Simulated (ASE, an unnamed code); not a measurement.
# A ladder of settings on W(110)/C(100) interface (96 atoms), part 2 of 2

One fixed geometry of W(110)/C(100) interface (96 atoms) is solved on a ladder of settings. A setting counts as converged where the r.m.s. difference of forces stays under 1 % of the r.m.s. force.

unnamed code; Kohn-Sham DFT, PBE, PAW (set soft_2), plane waves.

The cell: 24 W and 72 C. The host structure and its lattice constant were typed by rule, without a check against the phase diagram. No spin–orbit coupling is included.

So far. Step 3 (Cutoff 200 eV): Forces differ from the reference by 452 meV/Å r.m.s., 43 % of their size, far over a tolerance of 1 %; the energy by +2111 meV/atom. The setting is coarser than the default on purpose. Step 4 (Γ point alone): Forces differ from the reference by 210 meV/Å r.m.s., 20 % of their size, far over a tolerance of 1 %; the energy by -56 meV/atom. The setting is coarser than the default on purpose.

**5. Dispersion D4**

Semilocal functionals miss long-range dispersion, so a term for it is added. Such a term doesn't depend on the density, so the levels stay.

This step: Kohn-Sham DFT, PBE+D4, PAW (set soft_2), plane waves (unnamed code).

Input file input.yaml:

```yaml
crystal:
  lattice:
    - [7.9761, 0.0, 0.0]
    - [-2.39279, 7.1784, 0.0]
    - [0.0, 0.0, 24.82973]
  atoms:
    [... the 96 atom lines of step 2 ...]
kpoints:
  mp_grid: { grid: [2, 2, 1] }
hamiltonian:
  xc: pbe
  dispersion: d4
scf:
  occupations: { method: fermi_dirac, width: 0.05 }
output:
  forces: true
  populations: true
  dos:
    method: { smearing: { sigma: 0.08 } }
    de: 0.1
    projected:
      site_lists:
        C: [24, 25, 26, 27, 28, 29, 30, 31, 32, 33, 34, 35, 36, 37, 38, 39, 40, 41, 42, 43, 44, 45, 46, 47, 48, 49, 50, 51, 52, 53, 54, 55, 56, 57, 58, 59, 60, 61, 62, 63, 64, 65, 66, 67, 68, 69, 70, 71, 72, 73, 74, 75, 76, 77, 78, 79, 80, 81, 82, 83, 84, 85, 86, 87, 88, 89, 90, 91, 92, 93, 94, 95]
        W: [0, 1, 2, 3, 4, 5, 6, 7, 8, 9, 10, 11, 12, 13, 14, 15, 16, 17, 18, 19, 20, 21, 22, 23]
  eigenvalues: true
```

The run is started by

```console
$ dft run input.yaml --threads 4 --pin off --max-ram 8192MiB --backend cpu --events-out ev --progress --plain --runs-dir out
```

Numbers of over 12 decimals in the logs are rounded to 6 here.

Output:

```text
[...]
Crystal: 96 atoms, lattice volume = 1421.642 Å³
Basis set: ecut = 420 eV, 27815 PW (Γ), exchange–correlation on 108×108×360 points (8 copies of the dense FFT grid, shifted against one another)
Bands: 408, of which v1, the nominal top of the filled ones, is band 312 counted from 1 (311 counted from 0)
Symmetry: 1 space group operations
[...]
k-points: 4
[...]
SCF iter   1: F=—  HF=-267262.279422 eV  |F-HF|=—  |Δ(HF+E_count)|=         —  Δρ=3.38e-2  dr2=3.95e2  ethr=1.77e-3  ⟨swp⟩=9.5  Hψ=7925  notcnv=0  defer=175
[...]
SCF iter  11: F=-267255.594543 eV  HF=-267255.594543 eV  |F-HF|=1.47e-8  |Δ(HF+E_count)|=   3.48e-7  Δρ=1.89e-6  dr2=9.04e-8  ethr=1.60e-11  ⟨swp⟩=24.8  Hψ=11514  notcnv=0
WARN: dispersion: an atom stands within reach of a switch of its C6 between two reference coordination numbers of its element: through that C6 alone, e_disp changes by 0.025 eV or more while the distances to its neighbours run over a stretch of 0.05 Å that contains this geometry (sites counted from 0 in the run's list of atoms or, [...]
SCF 1 converged in 11 iterations: F = -267255.594543 eV  dr2 = 9.04e-8
[...]
SCF converged after 11 iterations
Free energy (F): -267255.594543 eV
[...]
Internal energy: -267255.380888 eV  (E = F + TS)
E sigma→0 (E₀):  -267255.487715 eV
Entropy (-TS):   -0.213655 eV (-2.226 meV/atom)
Fermi energy:    7.338334 eV
[...]
--- Forces (eV/Å), atoms counted from 1 ---
  atom   1  W     -0.07081801     0.13170931     0.93736791
  atom   2  W     -0.12255435     0.08289687    -1.09693137
  atom   3  W     -1.02124498     0.03578869     2.02780447
  atom   4  W     -0.20101162     0.24421504     1.12877653
  atom   5  W     -0.00239837    -0.14768298    -0.14368612
  atom   6  W     -1.12618302    -0.77790576     2.33200766
  atom   7  W     -0.04569704     0.49525675     0.72334920
  atom   8  W      0.00669073     0.06453072    -0.26347233
  atom   9  W      1.06574467     0.65387300     2.11029532
  atom  10  W      0.07405816    -0.08786497     0.95176477
  atom  11  W      0.68871060     0.48198348    -0.24881709
  atom  12  W      1.14533523     0.21783994     1.93254951
  atom  13  W     -0.01214903    -0.19121508     0.69485832
  atom  14  W      0.38166694    -0.40174292    -0.24044280
[...]
atom  95  C      1.17273187     0.56396843     2.21698430
  atom  96  C     -0.05386039     0.15604682    -2.88035147
  max |Σ_I F_I| component: 1.25e-4 eV/Å
--- Band table (eV) ---
[...]
--- Löwdin populations: 96 sites ---
  site symbol       q [e]
     0      W     13.8879
     1      W     13.8291
     2      W     13.6156
[...]
95      C      4.0208
  spilling = 0.007151 (of n_electrons = 624.000000)
```

The job ended after 97 s (4 threads of Intel Xeon Platinum 8259CL at 2.50GHz (Skylake/Cascade Lake), shared host; peak memory 5.9 GiB; 6.3 min of CPU time).

The program notes that the dispersion model switches parameters near this geometry.

Forces differ from the reference by 41 meV/Å r.m.s., 3.9 % of their size. The program warns that the dispersion model switches parameters near this geometry, so part of the change in forces and pressure may be an artefact.

**6. Cost against change**

Differences are against the plane-wave reference (Kohn-Sham DFT, PBE, PAW (set soft_2), plane waves), whose r.m.s. force component is 1.05 eV/Å. Energies are set beside the reference only for runs with its functional, potentials and electron count. Times are for 4 threads of Intel Xeon Platinum 8259CL at 2.50GHz (Skylake/Cascade Lake), shared host. The reference's time includes Bader charges, ELF and grids, which some other runs skip.

```
            run  Δ force, r.m.s. (meV/Å)  share of r.m.s. force (%)  Δ energy (meV/atom)  cycles     time  host memory (GiB)
      reference                        -                          -                    -      11  9.7 min                5.9
  cutoff 200 eV                      452                       43.0                 2111      12     40 s                3.8
  Γ point alone                      210                       20.0                -55.9      14     27 s                2.0
dispersion D4 ‡                     40.8                       3.89                    -      11     97 s                5.9
```

‡ The program warns that the dispersion model switches parameters near this geometry, so part of these differences may be an artefact.

**7. What the reference run shows**

The comparisons rest on this run, so its electronic structure is set out here.

Neighbours are counted within 1.85 Å (C-C).

Length of the force by element and coordination:

| element | coordination | atoms | mean length of the force (eV/Å) | spread | least | most |
| --- | --- | --- | --- | --- | --- | --- |
| C | all | 72 | 1.75 | 0.764 | 0.478 | 3.43 |
| C | 2 | 18 | 1.59 | 0.592 | 0.478 | 2.80 |
| C | 4 | 54 | 1.80 | 0.807 | 0.568 | 3.43 |
| W | all | 24 | 1.28 | 0.824 | 0.252 | 2.79 |

Löwdin charges by element and coordination (they lack the spilled electrons, 0.046 e an atom on average):

| element | coordination | atoms | mean charge (e) | spread | least | most |
| --- | --- | --- | --- | --- | --- | --- |
| C | all | 72 | -0.0103 | 0.0864 | -0.254 | 0.0392 |
| C | 2 | 18 | -0.121 | 0.115 | -0.254 | 0.0093 |
| C | 4 | 54 | 0.0268 | 0.0072 | 0.0114 | 0.0392 |
| W | all | 24 | 0.217 | 0.104 | 0.103 | 0.384 |

By region:

```
region  atoms  mean length of the force (eV/Å)
     W     24                             1.28
     C     72                             1.75
```

Bader charges by element and coordination:

```csv
element,coordination,atoms,mean Bader charge (e),spread,least,most
C,all,72,-0.0458,0.141,-0.436,0.0471
C,2,18,-0.231,0.181,-0.436,-0.0414
C,4,54,0.0158,0.0155,-0.0187,0.0471
W,all,24,0.137,0.178,-0.0473,0.410
```

Density of states as counts of states in windows of 1 eV (from the Fermi level), total and the larger projections:

```csv
from (eV),to (eV),total,W d,C p,W s,C s
-10,-9,9.8,0.1,6.8,0.0,2.9
-9,-8,23.1,0.2,17.9,0.9,4.0
-8,-7,20.6,0.3,15.4,2.4,2.3
-7,-6,27.8,1.8,20.5,3.0,2.2
-6,-5,39.9,8.8,23.9,4.7,2.2
-5,-4,46.8,18.7,22.8,3.3,1.5
-4,-3,41.5,21.6,17.3,1.0,1.0
-3,-2,46.8,29.5,14.5,1.1,0.6
-2,-1,35.5,19.2,11.6,2.2,1.3
-1,0,33.1,16.1,12.4,1.8,1.6
0,1,33.1,21.1,7.7,1.0,1.8
1,2,33.8,24.6,6.1,1.0,1.0
2,3,42.5,30.8,8.5,0.9,1.1
3,4,31.1,22.8,3.7,2.3,0.6
4,5,16.7,8.5,3.6,1.8,0.9
```

Between -26 and -10 eV lie 107 more states.

The stored curve holds about 432 of the 624 electrons; the rest, give or take the few that broadening carries across the Fermi level, lie in deeper levels below its range.

The levels nearest the highest filled one (over half full), pooled over k-points and spins:

```csv
level less the highest filled one (eV),occupation
-0.0988,1.8
-0.0742,1.69
-0.0413,1.48
-0.0299,1.39
-0.0058,1.17
0,1.11
0.0271,0.84
0.0359,0.756
0.0705,0.466
0.0932,0.324
0.104,0.269
0.115,0.221
```

Planar average of the electrostatic potential energy along the normal, with the Fermi level as zero, after a running mean with a triangular window 4 Å wide at its base:

```csv
height (Å),potential energy (eV)
0.0,6.05
0.7,5.85
1.4,5.63
2.1,5.41
2.8,5.08
3.6,3.87
4.3,0.56
5.0,-4.77
5.7,-9.66
6.3,-11.99
7.0,-12.37
7.7,-12.55
8.4,-12.66
9.1,-12.59
9.9,-12.53
10.6,-11.65
11.3,-9.55
12.0,-7.97
12.7,-8.56
13.4,-10.33
14.1,-11.54
14.8,-11.71
15.6,-11.63
16.3,-11.46
17.0,-11.19
17.7,-10.35
18.3,-7.92
19.0,-3.68
19.7,1.37
20.4,5.03
21.1,6.72
21.9,6.89
22.6,6.71
23.3,6.51
24.0,6.30
24.7,6.10
```

Electrostatic potential energy in the cb plane at fractional x = 0.373, with atoms of W and C within 0.2 Å of it. With pseudopotentials it is smooth inside the atoms' cores, unlike the true potential.

Ten even steps from '0' (-63 eV) to '9' (12 eV), each cell a mean:
```
99999988899877789988899998511689999840279999
99999998999887889998999998501689999840279999
99999988899988899988889999855778999975677899
99999876789998999876789999987425899998732699
99999876789887789876789999996103899999610489
99999988888743468888889999987425899988743699
99999999998510147998999999744678999863578999
99999999998400037999999998500589999830179999
99999988998621258988899999612689999841379999
99999887889865678887889999877667999987766899
99999876789988899877789999997204899998611599
99999877889998999987889999987203899998610599
99999988899988889988899999876657999987755799
99999998999876789998999998512689999852478999
99999877889876789877789998400689999830179999
99998643478888888742368999744788999852478999
99997410148999998510047999987536899987744799
99997400048999998510037999997103899998600489
99998521258998898631258999987314899998622699
99999865689887889875689999866778999975677899
```
Columns run along c (16.0 Å, from fractional 0.14 to 0.79 of the cell; values clipped at the 3rd and 97th percentile), rows up along b (7.6 Å). Atoms in or near the plane, at fractional coordinates: W at (0.33, 0.62), W at (0.24, 0.13), W at (0.42, 0.13), C at (0.54, 0.94), C at (0.58, 0.10), C at (0.69, 0.27), C at (0.72, 0.11), C at (0.54, 0.60), C at (0.58, 0.77), C at (0.69, 0.94), C at (0.72, 0.77), C at (0.54, 0.28), C at (0.58, 0.44), C at (0.69, 0.61) and more.

Valence density in the cb plane at fractional x = 0.373, with atoms of W and C within 0.2 Å of it. It is the smooth field of the valence electrons, not physical close to the nuclei.

Ten even steps from '0' (0.0 e/Å³) to '9' (5.1 e/Å³), each cell a mean:
```
00000000000011100000000000233210000123310000
00000000000001000000000001233210000123310000
00000001000000000001000000122210000012221000
00000011100000000011100000012332100001232200
00000011100011100011100000002332100000233210
00000000000145410000000000012332000001232100
00000000000389941000000000123210000012321000
00000000001398951000000001233210000123310000
00000000000269730000000000233210000123310000
00000001000023210001000000012321000011221100
00000011100000000011100000002332100001233210
00000011000000000001000000002332100000233210
00000000000001000000000000012321000001222100
00000000000011100000000000233210000123321000
00000011100011100011100001233200000123310000
00000146410000000146520000123210000123321000
00000399831000000389941000012321000001232100
00000498941000001398951000001332100001233210
00000279620000000268730000002332100001233200
00000022210001000012200000122221000012321000
```
Columns run along c (16.0 Å, from fractional 0.14 to 0.79 of the cell), rows up along b (7.6 Å). Atoms in or near the plane, at fractional coordinates: W at (0.33, 0.62), W at (0.24, 0.13), W at (0.42, 0.13), C at (0.54, 0.94), C at (0.58, 0.10), C at (0.69, 0.27), C at (0.72, 0.11), C at (0.54, 0.60), C at (0.58, 0.77), C at (0.69, 0.94), C at (0.72, 0.77), C at (0.54, 0.28), C at (0.58, 0.44), C at (0.69, 0.61) and more.

Mean Löwdin charges: C -0.01, W +0.22 e (they miss 0.72 % of the electrons, so they add up to more than the cell's charge). Charges this small depend on the projection, at times even in sign. Mean Bader charges: C -0.05, W +0.14 e. Within 0.4 eV of the Fermi level the largest share is W d (62 % of the projected weight). The potential slopes across the vacuum by 0.30 eV/Å: the slab bears a dipole, and with periodic images along the normal there is no flat vacuum level to read.

**8. Distances and neighbours**

These statistics describe the geometry on which the runs were made.

Normalised to the volume that the atoms fill. g(r), total and by pair (bins of 0.2 Å):

```
r (Å)  total   C-C   C-W   W-W
 1.40   0.10  0.18  0.00  0.00
 1.60   3.79  6.75  0.00  0.00
 1.80   0.00  0.00  0.00  0.00
 2.00   0.00  0.00  0.00  0.00
 2.20   0.00  0.00  0.00  0.00
 2.40   1.09  1.82  0.17  0.00
 2.60   3.40  5.59  0.26  2.48
 2.80   0.79  0.21  0.12  9.96
 3.00   2.80  4.92  0.09  0.00
 3.20   0.48  0.00  0.19  6.57
 3.40   0.09  0.01  0.22  0.00
 3.60   1.10  1.84  0.17  0.00
 3.80   1.10  1.85  0.14  0.00
 4.00   0.50  0.80  0.15  0.00
 4.20   0.10  0.04  0.21  0.00
 4.40   2.43  3.92  0.20  2.43
 4.60   1.65  2.39  0.31  3.17
 4.80   0.16  0.03  0.38  0.00
 5.00   0.95  1.45  0.35  0.05
 5.20   1.62  2.09  0.36  4.90
 5.40   0.65  0.48  0.34  4.06
 5.60   1.48  2.32  0.34  0.81
 5.80   0.65  0.92  0.33  0.14
 6.00   0.14  0.03  0.34  0.00
 6.20   0.42  0.51  0.32  0.24
 6.40   1.10  1.62  0.35  0.94
 6.60   1.38  2.19  0.41  0.03
 6.80   1.52  2.17  0.56  1.41
```

Bonds by pair of elements; cutoffs follow the first minimum of g(r), held within bounds set by covalent radii, and pairs that aren't listed don't count as bonded:

| pair A-B | cutoff (Å) | bonds | mean length (Å) | spread (Å) | shortest (Å) | B about A | A about B |
| --- | --- | --- | --- | --- | --- | --- | --- |
| C-C | 1.85 | 126 | 1.54 | 0.026 | 1.50 | 3.5 | 3.5 |

How many atoms have how many bonded neighbours:

| element | mean | 0 | 2 | 4 |
| --- | --- | --- | --- | --- |
| C | 3.5 | 0 | 18 | 54 |
| W | 0 | 24 | 0 | 0 |

Bond angles (no mean is given where the spread exceeds 20°):

```csv
angle,count,mean (°),spread (°)
C-C-C,342,110,1.7
```

Bond length by coordination (bonds to H left out):

| element | coordination | atoms | mean bond length (Å) |
| --- | --- | --- | --- |
| C | 2 | 18 | 1.54 |
| C | 4 | 54 | 1.54 |

First main peaks of g(r), for some of the pairs, lie near 1.54 Å (C-C) and 2.75 Å (W-W). Counting bonds as in the table, 75 % of C atoms have 4 bonded neighbours. The C-C-C angle averages 110° with a spread of 1.7°.

The surroundings of C26, which bears the longest force, nearest first, numbered as they follow in the input and with coordinates relative to it.

| atom | x | y | z | distance (Å) | bonds | Löwdin charge (e) | Fx | Fy | Fz (eV/Å) |
| --- | --- | --- | --- | --- | --- | --- | --- | --- | --- |
| C26 | 0.00 | 0.00 | 0.00 | 0.00 | 4 | 0.03 | -1.01 | 0.96 | -3.13 |
| C35 | 0.34 | -1.15 | 0.89 | 1.49 | 4 | 0.03 | 1.55 | -0.98 | 0.06 |
| C27 | -0.42 | 1.18 | 0.83 | 1.50 | 4 | 0.03 | -0.16 | 1.66 | 2.23 |
| C57 | -1.22 | -0.34 | -0.89 | 1.54 | 2 | -0.24 | -0.26 | -0.84 | -0.37 |
| C33 | 1.18 | 0.40 | -0.92 | 1.55 | 2 | -0.25 | -0.89 | -0.11 | -0.22 |
| C36 | 1.54 | -0.74 | 1.74 | 2.44 | 4 | 0.02 | 1.08 | -1.01 | 1.13 |
| C34 | 0.76 | -2.34 | -0.01 | 2.46 | 4 | 0.03 | -0.34 | -0.53 | -2.42 |
| C90 | 2.32 | 0.85 | -0.03 | 2.47 | 4 | 0.03 | 1.60 | -0.99 | -1.63 |
| C60 | -0.81 | -1.54 | 1.78 | 2.49 | 4 | 0.02 | -0.74 | -0.95 | -0.48 |
| C52 | -1.63 | 0.81 | 1.74 | 2.52 | 4 | 0.02 | 0.47 | -0.16 | 0.36 |
| C28 | 0.75 | 1.61 | 1.79 | 2.52 | 4 | 0.01 | 0.76 | -0.04 | -0.83 |
| C42 | -0.84 | 2.42 | -0.02 | 2.56 | 4 | 0.03 | 1.12 | -0.11 | -2.93 |
| C50 | -2.44 | -0.77 | 0.01 | 2.56 | 4 | 0.03 | 1.19 | 0.10 | -2.96 |

The column of bonds counts only the pairs C-C within 1.85 Å; other neighbours, such as metal atoms beside each other in a compound, aren't counted, and periodic images can show an atom twice.

**9. Summary of results**

| Item | Value |
| --- | --- |
| free energy per atom | -2783.6244 eV/atom |
| r.m.s. force component | 1.051 eV/Å |
| wall time of the 4 DFT runs | 12 min |

No finished run tests a higher cutoff or a denser k-mesh on its own, so convergence there is open, and in a cell without a clear gap sampling can be the largest error. Of the numerical variants, Γ point alone (20 %) and cutoff 200 eV (43 %) lie over 1 %. Dispersion D4 (3.9 %) is in doubt, since the dispersion model switches parameters near this geometry.

19 levels are partly filled, by over 2 % (on the run's k-points): at this level the cell shows no clear gap. Levels of broken or missing bonds inside a gap of the host would look the same. Counting bonds as in the table, 75 % of C atoms have 4 bonded neighbours.

Caveats: The geometry was built by rule, was displaced at random and isn't relaxed at this level: its force components are 1.1 eV/Å r.m.s. The slab bears a dipole and has periodic images along its normal, so a spurious field crosses the vacuum.

[Logs are printed without paths, hosts, clocks, repeated set-up lines and the standing remarks that a program may print on its own settings, such as how far it seeks lower states.]

[Hosts, paths, dates, database ids (printed as entryN), source tags and the programs' standing remarks are cut or masked in the printed files.]
